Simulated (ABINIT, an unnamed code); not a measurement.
# GaI3 (Pm-3m): zone-centre phonons

Which modes does GaI3 (Pm-3m) have at the zone centre?

Calculated with ABINIT 10.8.3; DFT LDA, scalar-relativistic, plane waves, HGH norm-conserving pseudopotentials.

This is a report of a sequence of runs, with most program output left out.

The structure was built from a prototype and need not be the compound's stable phase.

### Step 1. The structure

Symmetry: Pm-3m, No. 221, cubic system. Conventional cell: a = 5.514 Å, b = 5.514 Å, c = 5.514 Å, α = 90.00°, β = 90.00°, γ = 90.00°. Nearest to Ga lie 6 I at 2.76 Å. Nearest to I lie 2 Ga at 2.76 Å. Farther neighbours and most contacts between anions are not listed.

### Step 2. Relaxation

The harmonic expansion needs vanishing forces, and a free crystal bears no stress, so cell and atoms are brought to rest. Stress is more sensitive to the basis than forces are: the last 3 Ha under the cutoff are smoothed with ecutsm, and the cutoff is raised above that of the later runs.

The starting cell comes from a relaxation made beforehand in the unnamed code (LDA, PseudoDojo NC).

The input, relax.abi:

```
# relaxation
ionmov 2
optcell 2
dilatmx 1.08
ntime 40
tolmxf 1.0d-05
tolvrs 1.0d-14
prtwf 0
prtden 0
chksymtnons 0

# basis, mesh and filling
ecut 26.0
ecutsm 3.0
ixc 7
ngkpt 6 6 6
nshiftk 1
shiftk 0.0 0.0 0.0
istwfk *1
occopt 7
tsmear 0.01
nband 19
nstep 100
diemac 1000000.0
prtebands 0
prtgsr 0

# cell and atoms
acell 10.42059443 10.42059443 10.42059443
rprim 
    1.0 0.0 0.0
    0.0 1.0 0.0
    0.0 0.0 1.0
ntypat 2
znucl 31 53
natom 4
typat 1 2 2 2
xred 
    0.0 0.0 0.0
    0.5 0.0 0.0
    0.0 0.5 0.0
    0.0 0.0 0.5
pp_dirpath "./pseudo"
pseudos "Ga.hgh, I.hgh"
```

Started as:

```sh
$ OMP_NUM_THREADS=1 mpirun -n 4 abinit relax.abi > relax.log
```

Little changed from the start: no atom moved by 0.005 Å and no cell edge by 0.1 %.

Numbers from this step:

```yaml
volume_per_atom: 41.89 Å³
pressure: 2.44e-5 GPa
gap_on_the_k_mesh: 0 eV
```

### Step 3. Self-consistent run for the response

First-order wavefunctions inherit every error of the ground state, hence the very tight tolvrs. Occupations are smeared.

The input, gs.abi:

```
# ground state
tolvrs 1.0d-16
prtden 1
prtwf 1

# basis, mesh and filling
ecut 20.0
ixc 7
ngkpt 6 6 6
nshiftk 1
shiftk 0.0 0.0 0.0
istwfk *1
occopt 7
tsmear 0.01
nband 19
nstep 100
diemac 1000000.0
prtebands 0
prtgsr 0

# cell and atoms
acell 10.41779852 10.41779852 10.41779852
rprim 
    1.0 0.0 0.0
    0.0 1.0 0.0
    0.0 0.0 1.0
ntypat 2
znucl 31 53
natom 4
typat 1 2 2 2
xred 
    0.0 0.0 0.0
    0.5 0.0 0.0
    0.0 0.5 0.0
    0.0 0.0 0.5
pp_dirpath "./pseudo"
pseudos "Ga.hgh, I.hgh"
```

Started as:

```sh
$ OMP_NUM_THREADS=1 mpirun -n 4 abinit gs.abi > gs.log
```

Read from the output:

- pressure: -0.1735 GPa

The cell stands at -0.17 GPa: the relaxation ran with a smoothed and higher cutoff, and the difference is a stress of the finite basis.

### Step 4. Zone-centre response

At q = 0 one unit cell holds all displacements. The response is solved for single atoms along the cell's directions, and symmetry skips those that follow from others. The crystal is treated as a metal, which screens a static field, so no field response is asked.

The input, dfpt_gamma.abi:

```

# common to the responses
getwfk_filepath "gso_WFK"
kptopt 2
nqpt 1
qpt 0.0 0.0 0.0
asr 0
chneut 0

# displacements
rfphon 1
rfatpol 1 4
rfdir 1 1 1
tolvrs 1.0d-10
prtwf 0

# basis, mesh and filling
ecut 20.0
ixc 7
ngkpt 6 6 6
nshiftk 1
shiftk 0.0 0.0 0.0
istwfk *1
occopt 7
tsmear 0.01
nband 19
nstep 100
diemac 1000000.0
prtebands 0
prtgsr 0

# cell and atoms
acell 10.41779852 10.41779852 10.41779852
rprim 
    1.0 0.0 0.0
    0.0 1.0 0.0
    0.0 0.0 1.0
ntypat 2
znucl 31 53
natom 4
typat 1 2 2 2
xred 
    0.0 0.0 0.0
    0.5 0.0 0.0
    0.0 0.5 0.0
    0.0 0.0 0.5
pp_dirpath "./pseudo"
pseudos "Ga.hgh, I.hgh"
```

Started as:

```sh
$ OMP_NUM_THREADS=1 mpirun -n 4 abinit dfpt_gamma.abi > dfpt_gamma.log
```

This step gave:

```yaml
largest_acoustic_frequency_at_the_zone_centre_before_the_sum_rule: -1.58 cm⁻¹
highest_optical_zone_centre_mode_no_lo_to_term: 94.19 cm⁻¹
lowest_optical_zone_centre_mode: -71.59 cm⁻¹
```

The acoustic modes at Γ come out as far as 1.6 cm⁻¹ from zero, where they should vanish, a small numerical error. The lowest optical mode is imaginary, 72i cm⁻¹, an instability at this level and on this k mesh.

### Step 5. Zone-centre analysis

anaddb reads the merged derivatives and imposes the acoustic sum rule.

The input, anaddb.abi:

```
ddb_filepath "gamma_DDB"
output_file "anaddb.abo"
outdata_prefix "anaddb"
asr 1
chneut 1
enunit 2
eivec 1
nph1l 1
qph1l 0.0 0.0 0.0 1.0
```

The input, mrgddb.in:

```
gamma_DDB
merged
2
dfpt_gammao_DDB
gso_DDB
```

Started as:

```sh
$ mrgddb < mrgddb.in > mrgddb.log
$ OMP_NUM_THREADS=1 anaddb anaddb.abi > anaddb.log
```

Numbers from this step:

* highest optical zone-centre mode (no LO-TO term): 94.2 cm⁻¹
* lowest optical zone-centre mode: -71.58 cm⁻¹

No LO-TO term; unit eigenvectors of the mass-weighted matrix, from anaddb's displacements. Modes at Γ, with each element's share of the kinetic energy (negative means imaginary):

```
mode  frequency (cm⁻¹)  symmetry  Ga %  I %
   1             -71.6       T1u    70   30
   2             -71.6       T1u    70   30
   3             -71.6       T1u    70   30
   4             -17.6       T2u     0  100
   5             -17.6       T2u     0  100
   6             -17.6       T2u     0  100
   7               0.0  acoustic    15   85
   8               0.0  acoustic    15   85
   9               0.0  acoustic    15   85
  10              94.2       T1u    14   86
  11              94.2       T1u    14   86
  12              94.2       T1u    14   86
```

Displacements in mode 1 (-71.6 cm⁻¹), the largest set to 1:
```
Ga1  0.00  0.00  1.00
I2   0.00  0.00 -0.33
I3   0.00  0.00 -0.33
I4   0.00  0.00  0.11
```

Displacements in mode 10 (94.2 cm⁻¹), the largest set to 1:
```
Ga1  0.00  0.00  0.60
I2   0.00  0.00  0.33
I3   0.00  0.00  0.33
I4   0.00  0.00 -1.00
```

The rule moves no optical mode by more than 0.2 cm⁻¹.

### Step 6. Sum rules set otherwise (asr 0)

Without the rule the raw error of the acoustic modes shows.

Edit anaddb.abi of step 5 so:

```diff
@@ -3,4 +3,4 @@
 outdata_prefix "anaddb"
-asr 1
-chneut 1
+asr 0
+chneut 0
 enunit 2
```

mrgddb.in is that of step 5.

Numbers from this step:

```yaml
highest_optical_zone_centre_mode_no_lo_to_term: 94.19 cm⁻¹
lowest_optical_zone_centre_mode: -71.59 cm⁻¹
```

Zone-centre frequencies as printed; negative means imaginary. Modes:

```
mode  frequency (cm⁻¹)
   1            -71.59
   2            -71.59
   3            -71.59
   4            -17.73
   5            -17.73
   6            -17.73
   7             -1.58
   8             -1.58
   9             -1.58
  10             94.19
  11             94.19
  12             94.19
```

### Step 7. A second program

The same cell goes through another code, with its own cutoff. The potentials differ.

This step: DFT LDA, scalar-relativistic, plane waves, PseudoDojo norm-conserving pseudopotentials (unnamed code).

The input, input.yaml:

```yaml
crystal:
  lattice:
    - [5.512861563, 0.0, 0.0]
    - [0.0, 5.512861563, 0.0]
    - [0.0, 0.0, 5.512861563]
  atoms:
    - { symbol: Ga, position: [0.0, 0.0, 0.0] }
    - { symbol: I, position: [0.5, 0.0, 0.0] }
    - { symbol: I, position: [0.0, 0.5, 0.0] }
    - { symbol: I, position: [0.0, 0.0, 0.5] }
kpoints:
  mp_grid: { grid: [6, 6, 6] }
hamiltonian:
  xc: lda
  pseudopotentials: { kind: nc, accuracy: standard }
scf:
  occupations: { method: gaussian, width: 0.27211 }
output:
  eigenvalues: true
phonons:
  method: dfpt
```

Started as:

```sh
$ dft run input.yaml --threads 4 --pin off --max-ram 8192MiB --backend cpu --events-out ev --progress --plain --runs-dir out
```

The job ended after 76 s (4 threads; peak memory 3.5 GiB).

Numbers from this step:

```yaml
sum_rule_residual_before_enforcement: 1.49e-4 eV/Å²
highest_optical_zone_centre_mode_no_lo_to_term: 109.7 cm⁻¹
lowest_optical_zone_centre_mode: -62.02 cm⁻¹
```

### Step 8. Side by side: ABINIT HGH and the unnamed code, PseudoDojo

Worked out from the results:

```
root-mean-square difference : 10.53 cm⁻¹
largest difference          : 15.5 cm⁻¹
```

Optical modes, paired by symmetry label. Frequencies side by side, by row:

```
q (reciprocal lattice)  mode  ABINIT HGH (cm⁻¹)  unnamed, PseudoDojo (cm⁻¹)
                 0 0 0     1              -71.6                        -62
                 0 0 0     2              -71.6                        -62
                 0 0 0     3              -71.6                        -62
                 0 0 0     4              -17.6                      -17.3
                 0 0 0     5              -17.6                      -17.3
                 0 0 0     6              -17.6                      -17.3
                 0 0 0    10               94.2                      109.7
                 0 0 0    11               94.2                      109.7
                 0 0 0    12               94.2                      109.7
```

At the zone centre the largest difference (acoustic modes at Γ apart) is 16 % of the highest mode.

### Step 9. Results

```json
{"space group after relaxation": "Pm-3m", "volume per atom": "41.9 Å³", "highest optical zone-centre mode (no LO-TO term)": "94.2 cm⁻¹", "lowest optical zone-centre mode": "-71.6 cm⁻¹", "imaginary optical modes at the zone centre (no q mesh in this session)": "yes", "largest difference from the unnamed code, PseudoDojo": "15.5 cm⁻¹"}
```

**Reading.** At the LDA level the optical modes of GaI3 (Pm-3m) at the zone centre run from 72i to 94 cm⁻¹, so the structure is a saddle point, with 6 modes beyond 10i cm⁻¹ there. On other potentials, and in a cell that was not relaxed for them, the second run differs strongly on some modes. ABINIT HGH and the unnamed code, PseudoDojo differ by 10.5 cm⁻¹ in the root mean square and by 15.5 cm⁻¹ at most, 16.5 % of the highest mode compared (acoustic modes at Γ left out); the two use different potentials, and the cell was not relaxed for the second set. These are harmonic frequencies at zero temperature: anharmonic shifts and linewidths and thermal expansion are left out. Spin-orbit coupling is left out, which can matter for the heavy elements here. The HGH files keep few electrons and have no core correction, which is cheap but rough for Ga. In a metal the frequencies hang on the k mesh and the smearing, most of all near Kohn anomalies. The structure is a hypothetical one, built on a prototype.

[Host names and launcher messages were left out of these logs when they were recorded.]

[Logs are printed without paths, hosts, clocks, repeated set-up lines and the standing remarks that a program may print on its own settings, such as how far it seeks lower states.]

[Hosts, paths, dates, database ids (printed as entryN), source tags and the programs' standing remarks are cut or masked in the printed files.]
